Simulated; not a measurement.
# 1T-MgBr2 monolayer in a perpendicular field, part 4 of 4

Wanted: the out-of-plane response of the 1T-MgBr2 monolayer. A positive field points along +c.

Plane-wave DFT, PBEsol-D3(BJ), built-in PAW (the session's first sound run).

So far. Step 13 (With spin-orbit coupling): The gap is 4.76 eV, with the valence edge 7.07 eV and the conduction edge 2.31 eV under the upper vacuum level. Step 14 (With spin-orbit coupling, field 0.2 V/Å): The dipole is 0.0603 e·Å, and the gap 4.736 eV.

### Step 15. Varying the input

This step: plane-wave DFT, PBEsol-D3(BJ), built-in PAW.

A run with a changed input: it repeats the earlier run at 0.1 V/Å with scf.convergence.dr2_threshold from 1e-10 to 1e-06, scf.mixing.algorithm to broyden, scf.mixing.beta to 0.1 and scf.mixing.ndim to 4.

File input.yaml:

```yaml
crystal:
  lattice:
    - [3.7733301901, 0.0, 0.0]
    - [-1.8866650951, 3.2677998015, 0.0]
    - [0.0, 0.0, 21.0285308306]
  atoms:
    - { symbol: Br, position: [0.6666666667, 0.3333333333, 0.4279899567] }
    - { symbol: Mg, position: [0.0, 0.0, 0.5] }
    - { symbol: Br, position: [0.3333333333, 0.6666666667, 0.5720100433] }
kpoints:
  mp_grid: { grid: [12, 12, 1] }
  band_path:
    path: [[0, 0, 0], [0.5, 0, 0], [0.33333333, 0.33333333, 0], [0, 0, 0]]
    npoints: 16
hamiltonian:
  xc: pbesol
  dispersion: d3bj
scf:
  occupations: { method: fermi_dirac, width: 0.02585 }
  convergence: { dr2_threshold: 1.0e-06 }
  mixing: { algorithm: broyden, beta: 0.1, ndim: 4 }
efield:
  axis: 3
  dipole_correction: true
  ramp_position: 0.97
  ramp_width: 0.06
  amplitude: 0.1
output:
  write_potential: true
  write_density: true
  volumetric_format: npy
```

Run with:

```bash
$ dft run input.yaml --threads 4 --pin off --max-ram 6144MiB --backend cpu --events-out ev --progress --plain --runs-dir out
```

Numbers of over 12 decimals in the logs are rounded to 6 here.

The program printed:

```text
[...]
Crystal: 3 atoms, lattice volume = 259.292 Å³
Basis set: ecut = 420 eV, 5099 PW (Γ)
Bands: 16, of which v1, the nominal top of the filled ones, is band 12 counted from 1 (11 counted from 0)
Symmetry: 6 space group operations
k-points: 19 of 144 (time reversal used)
[...]
SCF iter  12: F=-7389.964297 eV  HF=-7389.964297 eV  |F-HF|=1.17e-7  |Δ(HF+E_count)|=   7.13e-7  Δρ=1.01e-5  dr2=3.11e-7  ethr=4.17e-9  p=0.030 e·Å  D=2.10e-2 V/Å  ΔV_dip=-0.44 eV  dr2_dipole=2.91e-10  V_vac-E_F(+/−)=5.52/4.07 eV  ⟨swp⟩=1.9  Hψ=970  notcnv=0
SCF 1 converged in 12 iterations: F = -7389.964297 eV  dr2 = 3.11e-7
[...]
SCF converged after 12 iterations
Stability not checked: this state was not tested for a lower state beside it, because the mixer in use, unlike msr1, does not test its closes by its own steps (another_mixer; see scf.mixing.algorithm and scf.lower_state_search)
Free energy (F): -7389.964297 eV
[...]
Internal energy: -7389.964297 eV  (E = F + TS)
E sigma→0 (E₀):  -7389.964297 eV
Fermi energy:    -1.810388 eV
Dipole field:    D = 0.021026 V/Å  (p = 0.030128 e·Å, saw-weighted, corrected)
Work function:   not extracted (applied field tilts the vacuum); planar V_es + V_field profile in the machine report
[...]
--- Band table (eV; the first three rows and the last of 19) ---
  k-point 0: bands = [... 8 lower, -4.5922, -4.5922, -4.2594, -4.2594, 0.6008, 1.7132, 2.5019, 3.0522]
  k-point 1: bands = [... 8 lower, -4.7135, -4.6650, -4.5036, -4.2854, 0.8892, 2.0180, 2.5963, 3.1233]
  k-point 2: bands = [... 8 lower, -5.0625, -4.8419, -4.7436, -4.3681, 1.4985, 2.5234, 2.8804, 3.3046]
  k-point 18: bands = [... 8 lower, -6.7737, -6.1714, -5.0462, -5.0111, 2.1332, 3.7102, 3.7308, 5.3618]
```

The job ended after 17 s (4 threads of Arm Neoverse N1, shared host; peak memory 0.45 GiB).

This step gave:

| Item | Value |
| --- | --- |
| gap on the k-mesh | 4.860 eV |
| dipole along the normal | 0.03013 e·Å |
| gap along the path | 4.860 eV |
| smallest direct gap along the path | 4.860 eV |
| gap, the smaller of path and mesh | 4.860 eV |

Electronic bands along the path, in eV, zero at the Fermi level of the run, which the smearing sets inside the gap:

| point | band 9 | band 10 | band 11 | band 12 | band 13 | band 14 | band 15 | band 16 |
| --- | --- | --- | --- | --- | --- | --- | --- | --- |
| Γ | -2.78 | -2.78 | -2.45 | -2.45 | 2.41 | 3.52 | 4.31 | 4.86 |
| halfway | -3.75 | -3.24 | -2.95 | -2.68 | 3.71 | 4.24 | 4.96 | 5.42 |
| M | -3.80 | -3.60 | -3.17 | -2.93 | 2.98 | 4.22 | 4.65 | 6.05 |
| halfway | -4.28 | -3.90 | -3.27 | -3.10 | 3.61 | 5.01 | 5.27 | 6.26 |
| K | -4.96 | -4.36 | -3.24 | -3.20 | 3.94 | 5.52 | 5.54 | 7.17 |
| halfway | -4.10 | -3.27 | -3.13 | -2.86 | 4.11 | 4.78 | 5.00 | 5.77 |
| Γ | -2.78 | -2.78 | -2.45 | -2.45 | 2.41 | 3.52 | 4.31 | 4.86 |

The electronic bands as a text plot (rows in eV, shown from -6.0 to 4.9 only):

```
    4.6 |+  +++++        +++++++++                  +++++++++   +
    4.2 |+++ +++++++++++++++++++               ++++++++   +++++++
    3.7 |++++    +++++            +++++++++++++        ++    ++++
    3.3 |      ++     ++++     +++                       +++
    2.8 |   +++           +++++                             +++
    2.4 |+++                                                   ++
    1.9 |
    1.5 |
    1.0 |
    0.6 |
    0.1 |
   -0.3 |
   -0.8 |
   -1.2 |
   -1.7 |
   -2.1 |
   -2.6 |***************                               **********
   -3.1 |********************************************************
   -3.5 |   ******* ************    ***   **********     ****
   -4.0 |       *  ********************      ***    ******
   -4.4 |        ***               **  ******  ********
   -4.9 |           ****             ***************
   -5.3 |*************  ********************     ****************
   -5.8 |             *****************     *****
         Γ                   M           K                      Γ
```

| quantity | this run | earlier run | difference |
| --- | --- | --- | --- |
| dipole along the normal (e·Å) | 0.03013 | 0.03015 | -2.2e-5 |
| gap along the path (eV) | 4.860 | 4.860 | 5.1e-5 |
| smallest direct gap along the path (eV) | 4.860 | 4.860 | 5.1e-5 |
| gap on the k-mesh (eV) | 4.860 | 4.860 | 5.1e-5 |

Nothing in the table moves by 0.01 in its unit (for the dipole 0.5 % and 5e-5 e·Å). The run took 12 SCF cycles against 10.

On this path the gap is direct, 4.86 eV, with the valence top at Γ and the conduction bottom at Γ.

### Step 16. The same run with other settings: efield.ramp_width = 0.15

Another changed input: it repeats the earlier run at 0.1 V/Å with efield.ramp_width from 0.06 to 0.15.

input.yaml: that of step 15 with these lines changed.

```diff
@@ -19,4 +19,3 @@
   occupations: { method: fermi_dirac, width: 0.02585 }
-  convergence: { dr2_threshold: 1.0e-06 }
-  mixing: { algorithm: broyden, beta: 0.1, ndim: 4 }
+  convergence: { dr2_threshold: 1.0e-10 }
 efield:
@@ -25,3 +24,3 @@
   ramp_position: 0.97
-  ramp_width: 0.06
+  ramp_width: 0.15
   amplitude: 0.1
```

The program printed:

```text
[...]
Crystal: 3 atoms, lattice volume = 259.292 Å³
Basis set: ecut = 420 eV, 5099 PW (Γ)
Bands: 16, of which v1, the nominal top of the filled ones, is band 12 counted from 1 (11 counted from 0)
Symmetry: 6 space group operations
k-points: 19 of 144 (time reversal used)
[...]
SCF iter  10: F=-7389.964297 eV  HF=-7389.964297 eV  |F-HF|=5.46e-12  |Δ(HF+E_count)|=  2.68e-10  Δρ=5.45e-8  dr2=3.90e-12  ethr=1.00e-12  p=0.030 e·Å  D=2.10e-2 V/Å  ΔV_dip=-0.44 eV  dr2_dipole=1.68e-14  V_vac-E_F(+/−)=5.52/4.24 eV  ⟨swp⟩=4.5  Hψ=997  notcnv=0
SCF 1 converged in 10 iterations: F = -7389.964297 eV  dr2 = 3.90e-12
[...]
SCF converged after 10 iterations
Free energy (F): -7389.964297 eV
[...]
Internal energy: -7389.964297 eV  (E = F + TS)
E sigma→0 (E₀):  -7389.964297 eV
Fermi energy:    -1.884906 eV
Dipole field:    D = 0.021041 V/Å  (p = 0.030150 e·Å, saw-weighted, corrected)
Work function:   not extracted (applied field tilts the vacuum); planar V_es + V_field profile in the machine report
[...]
--- Band table (eV; the first three rows and the last of 19) ---
  k-point 0: bands = [... 8 lower, -4.6668, -4.6668, -4.3340, -4.3340, 0.5263, 1.6387, 2.4817, 3.0240]
  k-point 1: bands = [... 8 lower, -4.7880, -4.7395, -4.5781, -4.3599, 0.8148, 1.9438, 2.5727, 3.0917]
  k-point 2: bands = [... 8 lower, -5.1370, -4.9164, -4.8181, -4.4426, 1.4240, 2.4522, 2.8400, 3.2558]
  k-point 18: bands = [... 8 lower, -6.8483, -6.2460, -5.1207, -5.0856, 2.0585, 3.6356, 3.6562, 5.2874]
```

The job ended after 13 s (4 threads; peak memory 0.45 GiB).

Numbers from this step:

- dipole along the normal: 0.03015 e·Å

Electronic bands along the path, in eV, zero at the Fermi level of the run, which the smearing sets inside the gap:

| point | band 9 | band 10 | band 11 | band 12 | band 13 | band 14 | band 15 | band 16 |
| --- | --- | --- | --- | --- | --- | --- | --- | --- |
| Γ | -2.78 | -2.78 | -2.45 | -2.45 | 2.41 | 3.52 | 4.37 | 4.91 |
| halfway | -3.75 | -3.24 | -2.95 | -2.68 | 3.71 | 4.24 | 4.97 | 5.48 |
| M | -3.80 | -3.60 | -3.17 | -2.93 | 2.98 | 4.22 | 4.65 | 6.05 |
| halfway | -4.28 | -3.90 | -3.27 | -3.10 | 3.61 | 5.01 | 5.27 | 6.26 |
| K | -4.96 | -4.36 | -3.24 | -3.20 | 3.94 | 5.52 | 5.54 | 7.17 |
| halfway | -4.10 | -3.27 | -3.13 | -2.86 | 4.11 | 4.79 | 5.00 | 5.86 |
| Γ | -2.78 | -2.78 | -2.45 | -2.45 | 2.41 | 3.52 | 4.37 | 4.91 |

The electronic bands as a text plot (rows in eV, shown from -6.0 to 4.9 only):

```
    4.7 |+  +++++++     +++++++++++                ++++++++++   +
    4.2 |+++ +++++++++++++++++++                ++++++    +++++++
    3.8 | +++    ++++              +++++++++++++      +++    +++
    3.3 |+     ++    +++++     ++++                      +++    +
    2.9 |   +++           +++++                             +
    2.4 |+++                                                 ++++
    2.0 |
    1.5 |
    1.0 |
    0.6 |
    0.1 |
   -0.3 |
   -0.8 |
   -1.2 |
   -1.7 |
   -2.1 |
   -2.6 |*************                                 **********
   -3.0 |********************************************************
   -3.5 |   *** *** ***********    *****  ************   ****
   -3.9 |      **  *******************       ***    ******
   -4.4 |        ***               ** *******  ********
   -4.9 |           ****             ***************
   -5.3 |*************  ********************     ****************
   -5.8 |             *****************     *****
         Γ                   M           K                      Γ
```

| quantity | this run | earlier run | difference |
| --- | --- | --- | --- |
| dipole along the normal (e·Å) | 0.03015 | 0.03015 | 1.7e-7 |
| gap along the path (eV) | 4.860 | 4.860 | 4.7e-5 |
| smallest direct gap along the path (eV) | 4.860 | 4.860 | 4.7e-5 |
| gap on the k-mesh (eV) | 4.860 | 4.860 | 4.6e-5 |

Nothing in the table moves by 0.01 in its unit (for the dipole 0.5 % and 5e-5 e·Å).

### Step 17. Summary of results

| Quantity | Value |
| --- | --- |
| gap without field | 4.87 eV |
| ionisation energy, upper face | 7.27 eV |
| electron affinity, upper face | 2.41 eV |
| equivalent conductor thickness, atoms held | 4.42 Å |
| equivalent conductor thickness, atoms relaxed | 4.77 Å |

The induced dipole equals that of a perfect conductor 4.42 Å thick, while the outer atoms lie 3.03 Å apart; an out-of-plane ε follows only once a thickness t is chosen, by 1 − 1/ε = 4.42 Å / t. The gap goes from 4.87 eV to 4.79 eV at 0.35 V/Å. In a field the lowest empty level of a wide-gap layer can be a state in the vacuum, whose place depends on the cell. Letting the atoms follow the field adds 0.35 Å to the equivalent conductor thickness: the ionic part of the response. Semilocal functionals give gaps that are too small, and excitons are not included. The field series itself is without spin-orbit coupling. With this functional, D3(BJ) tends to leave the relaxed cell short of measured lattice constants, by some per cent.

[Logs are printed without paths, hosts, clocks, repeated set-up lines and the standing remarks that a program may print on its own settings, such as how far it seeks lower states.]

[Hosts, paths, dates, database ids (printed as entryN), source tags and the programs' standing remarks are cut or masked in the printed files.]

[Maps of the electrostatic potential energy from the program leave out the sawtooth potential of an applied field or a dipole correction, so their vacuum need not be flat; planar profiles and work functions include it.]
